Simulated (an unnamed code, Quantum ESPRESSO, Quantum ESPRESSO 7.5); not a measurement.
# Evanescent states of CdSe, zinc blende type, lattice constant set to 6.106 Å

Aim: how fast states decay in the gap of CdSe, zinc blende type, lattice constant set to 6.106 Å.

Calculated with Quantum ESPRESSO 7.5; plane-wave DFT, LDA, GBRV ultrasoft pseudopotentials (cross-check by the unnamed code with PAW datasets).

## (1) The starting structure

It takes space group F-43m (No. 216, cubic). Conventional cell: a = 6.106 Å, b = 6.106 Å, c = 6.106 Å, α = 90.00°, β = 90.00°, γ = 90.00°. Cd has 4 Se at 2.64 Å nearest. Nearest to Se lie 4 Cd at 2.64 Å. Farther neighbours and most contacts between anions are not listed.

Structure file:

```cif
data_structure
_symmetry_space_group_name_H-M 'P 1'
_symmetry_Int_Tables_number 1
_cell_length_a 4.3176
_cell_length_b 4.3176
_cell_length_c 6.1060
_cell_angle_alpha 90.000
_cell_angle_beta 90.000
_cell_angle_gamma 90.000
_cell_volume 113.83
loop_
_atom_site_label
_atom_site_type_symbol
_atom_site_fract_x
_atom_site_fract_y
_atom_site_fract_z
_atom_site_occupancy
Cd1 Cd 0.00000 0.00000 0.00000 1
Se2 Se 0.50000 0.00000 0.25000 1
Cd3 Cd 0.50000 0.50000 0.50000 1
Se4 Se 0.00000 0.50000 0.75000 1
```

## (2) Self-consistent run

pwcond needs a cell whose third axis lies along the current and stands perpendicular to the other two.

scf.in reads:

```
&control
  prefix = 'scf'
  outdir = './out'
  pseudo_dir = './pseudo'
  calculation = 'scf'
  tprnfor = .true.
/
&system
  ibrav = 0
  nat = 4
  ntyp = 2
  ecutwfc = 40
  ecutrho = 200
  occupations = 'fixed'
  nbnd = 22
/
&electrons
  conv_thr = 1e-09
  mixing_beta = 0.6
  electron_maxstep = 120
/
ATOMIC_SPECIES
  Cd  112.4140  cd_lda_v1.uspp.F.UPF
  Se  78.9710  se_lda_v1.uspp.F.UPF
CELL_PARAMETERS angstrom
  4.31759400592506 0.00000000000000 0.00000000000000
  0.00000000000000 4.31759400592506 0.00000000000000
  0.00000000000000 0.00000000000000 6.10600000000000
ATOMIC_POSITIONS crystal
  Cd  0.000000000000 0.000000000000 0.000000000000
  Se  0.500000000000 0.000000000000 0.250000000000
  Cd  0.500000000000 0.500000000000 0.500000000000
  Se  0.000000000000 0.500000000000 0.750000000000
K_POINTS automatic
  6 6 4 0 0 0
```

On the command line:

```
$ OMP_NUM_THREADS=1 mpirun -n 2 pw.x -nk 2 -in scf.in > scf.out
```

The log of the run:

```text
Program PWSCF v.7.5 starts
[citation notice left out]

     Parallel version (MPI & OpenMP), running on       2 processor cores
     Number of MPI processes:                 2
     Threads/MPI process:                     1

     MPI processes distributed on     1 nodes
[...]
Current dimensions of program PWSCF are:
     Max number of different atomic species (ntypx) = 10
     Max number of k-points (npk) =  40000
     Max angular momentum in pseudopotentials (lmaxx) =  4
     Found identity + ( -0.5000 -0.5000 -0.5000) symmetry
     This is a supercell, fractional translations are disabled
     Message from routine setup:
     using ibrav=0 with symmetry is DISCOURAGED, use correct ibrav instead

     K-points division:     npool     =       2
     Subspace diagonalization in iterative solution of the eigenvalue problem:
     a serial algorithm will be used

     G-vector sticks info
     --------------------
     sticks:   dense  smooth     PW     G-vecs:    dense   smooth      PW
     Sum        1057     853    253                36539    26387    4309

     Using Slab Decomposition

     bravais-lattice index     =            0
     lattice parameter (alat)  =       8.1591  a.u.
     unit-cell volume          =     768.1340 (a.u.)^3
     number of atoms/cell      =            4
     number of atomic types    =            2
     number of electrons       =        36.00
     number of Kohn-Sham states=           22
     kinetic-energy cutoff     =      40.0000  Ry
     charge density cutoff     =     200.0000  Ry
     scf convergence threshold =      1.0E-09
     mixing beta               =       0.6000
     number of iterations used =            8  plain     mixing
     Exchange-correlation= SLA  PZ   NOGX NOGC
                           (   1   1   0   0   0   0   0)

     celldm(1)=   8.159070  celldm(2)=   0.000000  celldm(3)=   0.000000
     celldm(4)=   0.000000  celldm(5)=   0.000000  celldm(6)=   0.000000

     crystal axes: (cart. coord. in units of alat)
               a(1) = (   1.000000   0.000000   0.000000 )
               a(2) = (   0.000000   1.000000   0.000000 )
               a(3) = (   0.000000   0.000000   1.414214 )

     reciprocal axes: (cart. coord. in units 2 pi/alat)
               b(1) = (  1.000000  0.000000  0.000000 )
               b(2) = (  0.000000  1.000000  0.000000 )
               b(3) = (  0.000000  0.000000  0.707107 )

     PseudoPot. # 1 for Cd read from file:
     ./pseudo/cd_lda_v1.uspp.F.UPF
     Pseudo is Ultrasoft + core correction, Zval = 12.0
     Generated by new atomic code, or converted to UPF format
     Using radial grid of  889 points,  6 beta functions with:
                l(1) =   0
                l(2) =   0
                l(3) =   1
                l(4) =   1
                l(5) =   2
                l(6) =   2
     Q(r) pseudized with  6 coefficients,  rinner =    1.000   1.000   1.000
                                                       1.000   1.000

     PseudoPot. # 2 for Se read from file:
     ./pseudo/se_lda_v1.uspp.F.UPF
     Pseudo is Ultrasoft + core correction, Zval =  6.0
     Generated by new atomic code, or converted to UPF format
     Using radial grid of  877 points,  6 beta functions with:
                l(1) =   0
                l(2) =   0
                l(3) =   1
                l(4) =   1
                l(5) =   2
                l(6) =   2
     Q(r) pseudized with  8 coefficients,  rinner =    1.300   1.300   1.300
                                                       1.300   1.300

     atomic species   valence    mass     pseudopotential
     Cd               12.00   112.41400     Cd( 1.00)
     Se                6.00    78.97100     Se( 1.00)

      8 Sym. Ops. (no inversion) found

   Cartesian axes

     site n.     atom                  positions (alat units)
         1        Cd     tau(   1) = (   0.0000000   0.0000000   0.0000000  )
         2        Se     tau(   2) = (   0.5000000   0.0000000   0.3535534  )
         3        Cd     tau(   3) = (   0.5000000   0.5000000   0.7071068  )
         4        Se     tau(   4) = (   0.0000000   0.5000000   1.0606602  )

     number of k points=    30
                       cart. coord. in units 2pi/alat
        k(    1) = (   0.0000000   0.0000000   0.0000000), wk =   0.0138889
        k(    2) = (   0.0000000   0.0000000   0.1767767), wk =   0.0277778
        k(    3) = (   0.0000000   0.0000000  -0.3535534), wk =   0.0138889
        k(    4) = (   0.0000000   0.1666667   0.0000000), wk =   0.0555556
        k(    5) = (   0.0000000   0.1666667   0.1767767), wk =   0.1111111
        k(    6) = (   0.0000000   0.1666667  -0.3535534), wk =   0.0555556
        k(    7) = (   0.0000000   0.3333333   0.0000000), wk =   0.0555556
        k(    8) = (   0.0000000   0.3333333   0.1767767), wk =   0.1111111
        k(    9) = (   0.0000000   0.3333333  -0.3535534), wk =   0.0555556
        k(   10) = (   0.0000000  -0.5000000   0.0000000), wk =   0.0277778
[...]
k(   30) = (  -0.5000000  -0.5000000  -0.3535534), wk =   0.0138889

     Dense  grid:    36539 G-vectors     FFT dimensions: (  40,  40,  54)

     Smooth grid:    26387 G-vectors     FFT dimensions: (  36,  36,  48)

     Estimated max dynamical RAM per process >      98.92 MB

     Estimated total dynamical RAM >     188.92 MB

     Check: negative core charge=   -0.000001

     Initial potential from superposition of free atoms

     starting charge      34.9998, renormalised to      36.0000

     negative rho (up, down):  3.741E-02 0.000E+00
     Starting wfcs are   26 randomized atomic wfcs

     total cpu time spent up to now is        1.9 secs

     per-process dynamical memory:    48.6 Mb

     Self-consistent Calculation

     iteration #  1     ecut=    40.00 Ry     beta= 0.60
     Davidson diagonalization with overlap
     ethr =  1.00E-02,  avg # of iterations =  2.4

     Threshold (ethr) on eigenvalues was too large:
     Diagonalizing with lowered threshold

     Davidson diagonalization with overlap
     ethr =  4.81E-04,  avg # of iterations =  2.1

     negative rho (up, down):  3.612E-02 0.000E+00

     total cpu time spent up to now is        4.3 secs

     total energy              =    -315.50121715 Ry
     estimated scf accuracy    <       0.17844498 Ry

     iteration #  2     ecut=    40.00 Ry     beta= 0.60
[...]
negative rho (up, down):  3.686E-02 0.000E+00

[...]
total energy              =    -315.56203901 Ry
     estimated scf accuracy    <       0.04521562 Ry

     iteration #  3     ecut=    40.00 Ry     beta= 0.60
[...]
negative rho (up, down):  3.714E-02 0.000E+00

[...]
total energy              =    -315.56959836 Ry
     estimated scf accuracy    <       0.00122267 Ry

     iteration #  4     ecut=    40.00 Ry     beta= 0.60
[...]
negative rho (up, down):  3.717E-02 0.000E+00

[...]
total energy              =    -315.56992363 Ry
     estimated scf accuracy    <       0.00019716 Ry

     iteration #  5     ecut=    40.00 Ry     beta= 0.60
[...]
negative rho (up, down):  3.720E-02 0.000E+00

[...]
total energy              =    -315.56996073 Ry
     estimated scf accuracy    <       0.00002226 Ry

     iteration #  6     ecut=    40.00 Ry     beta= 0.60
[...]
negative rho (up, down):  3.721E-02 0.000E+00

[...]
total energy              =    -315.56997681 Ry
     estimated scf accuracy    <       0.00001331 Ry

     iteration #  7     ecut=    40.00 Ry     beta= 0.60
[...]
negative rho (up, down):  3.722E-02 0.000E+00

[...]
total energy              =    -315.56998015 Ry
     estimated scf accuracy    <       0.00000010 Ry

     iteration #  8     ecut=    40.00 Ry     beta= 0.60
[...]
negative rho (up, down):  3.722E-02 0.000E+00

[...]
total energy              =    -315.56998089 Ry
     estimated scf accuracy    <       0.00000039 Ry

     iteration #  9     ecut=    40.00 Ry     beta= 0.60
[...]
negative rho (up, down):  3.722E-02 0.000E+00

[...]
total energy              =    -315.56998083 Ry
     estimated scf accuracy    <       0.00000014 Ry

     iteration # 10     ecut=    40.00 Ry     beta= 0.60
[...]
negative rho (up, down):  3.722E-02 0.000E+00

[...]
total energy              =    -315.56998085 Ry
     estimated scf accuracy    <          3.4E-09 Ry

     iteration # 11     ecut=    40.00 Ry     beta= 0.60
[...]
negative rho (up, down):  3.722E-02 0.000E+00

[...]
End of self-consistent calculation

          k = 0.0000 0.0000 0.0000 (  3299 PWs)   bands (ev):

    -7.7751  -7.2803  -3.0121  -3.0121  -3.0121  -2.8283  -2.7543  -2.7543
    -2.6429  -2.6427  -2.5846  -2.3049   0.7237   2.9950   2.9950   4.8636
     4.8642   4.8642   5.1403   7.8135   8.4458  10.6362

          k = 0.0000 0.0000 0.1768 (  3275 PWs)   bands (ev):

    -7.7034  -7.3528  -2.9788  -2.9788  -2.9732  -2.8191  -2.7971  -2.7971
    -2.6543  -2.6343  -2.5931  -2.4700   1.1766   3.2229   3.2229   3.5154
     4.5208   4.5208   6.5990   8.0248   8.5172   9.9138

          k = 0.0000 0.0000-0.3536 (  3272 PWs)   bands (ev):

    -7.5286  -7.5286  -2.8928  -2.8928  -2.8928  -2.8928  -2.8613  -2.8613
    -2.6530  -2.6530  -2.6137  -2.6137   2.2169   2.2169   3.8192   3.8192
     3.8192   3.8192   7.9236   7.9236   8.8907   8.8907

          k = 0.0000 0.1667 0.0000 (  3297 PWs)   bands (ev):

    -7.7116  -7.2827  -2.9955  -2.9849  -2.9621  -2.8391  -2.7730  -2.7390
    -2.6486  -2.6393  -2.5994  -2.2462   0.7579   2.5583   3.1508   3.4879
     4.5305   4.7861   6.3859   8.1934   9.1290  10.2849

          k = 0.0000 0.1667 0.1768 (  3283 PWs)   bands (ev):

    -7.6487  -7.3450  -2.9760  -2.9694  -2.8934  -2.8572  -2.8149  -2.7466
    -2.6485  -2.6380  -2.6007  -2.3947   1.0394   2.7342   2.9251   3.3555
     4.4978   4.5832   6.7714   8.3125   9.1824  10.2928

          k = 0.0000 0.1667-0.3536 (  3266 PWs)   bands (ev):

    -7.4966  -7.4966  -2.9221  -2.9221  -2.8992  -2.8992  -2.7621  -2.7621
    -2.6228  -2.6228  -2.6156  -2.6156   1.7557   1.7557   3.7947   3.7947
     3.8874   3.8874   7.8832   7.8832   9.5848   9.5848

[...]
highest occupied, lowest unoccupied level (ev):     4.8642    5.1403

!    total energy              =    -315.56998086 Ry
     estimated scf accuracy    <          8.0E-10 Ry

     The total energy is the sum of the following terms:
     one-electron contribution =     -83.74755139 Ry
     hartree contribution      =      67.74665344 Ry
     xc contribution           =    -136.50797806 Ry
     ewald contribution        =    -163.06110485 Ry

     convergence has been achieved in  11 iterations

     negative rho (up, down):  3.722E-02 0.000E+00

     Forces acting on atoms (cartesian axes, Ry/au):

     atom    1 type  1   force =     0.00000000    0.00000000    0.00000000
     atom    2 type  2   force =     0.00000000    0.00000000   -0.00000004
     atom    3 type  1   force =     0.00000000    0.00000000    0.00000000
     atom    4 type  2   force =     0.00000000    0.00000000    0.00000004

     Total force =     0.000000     Total SCF correction =     0.000001
     SCF correction compared to forces is large: reduce conv_thr to get better values

[...]
=------------------------------------------------------------------------------=
   JOB DONE.
=------------------------------------------------------------------------------=
```

Elapsed: 23 s, on 2 MPI ranks of Intel Xeon Platinum 8375C at 2.90GHz (Ice Lake), shared host; peak memory 0.29 GiB; 45 s of CPU time.

This step gave:

- free energy: -4293.5483 eV
- valence top, on the run's zero: 4.864 eV
- conduction bottom, on the run's zero: 5.140 eV
- gap by band count: 0.2761 eV

The program's own clock; routines nest. Time by routine:

| routine | wall time (s) | calls |
| --- | --- | --- |
| PWSCF | 21.87 | 1 |
| electrons | 19.71 | 1 |
| c_bands | 15.09 | 12 |
| cegterg | 12.83 | 180 |
| h_psi | 9.63 | 873 |
| vloc_psi | 7.89 | 873 |
| fftw | 7.64 | 30322 |
| sum_band | 3.24 | 12 |
| init_run | 1.71 | 1 |
| newd | 1.35 | 12 |
| calbec | 1.19 | 1113 |
| h_psi:calbec | 0.88 | 873 |
| add_vuspsi | 0.74 | 873 |
| s_psi | 0.71 | 873 |

The run needed 11 iterations to bring the estimated error under 1e-09 Ry.

[end of part 1 of 3]

[Logs are printed without paths, hosts, clocks, repeated set-up lines and the standing remarks that a program may print on its own settings, such as how far it seeks lower states.]

[Hosts, paths, dates, database ids (printed as entryN), source tags and the programs' standing remarks are cut or masked in the printed files.]

[Maps of the electrostatic potential energy from the unnamed code leave out the sawtooth potential of an applied field or a dipole correction, so their vacuum need not be flat; planar profiles and work functions include it.]
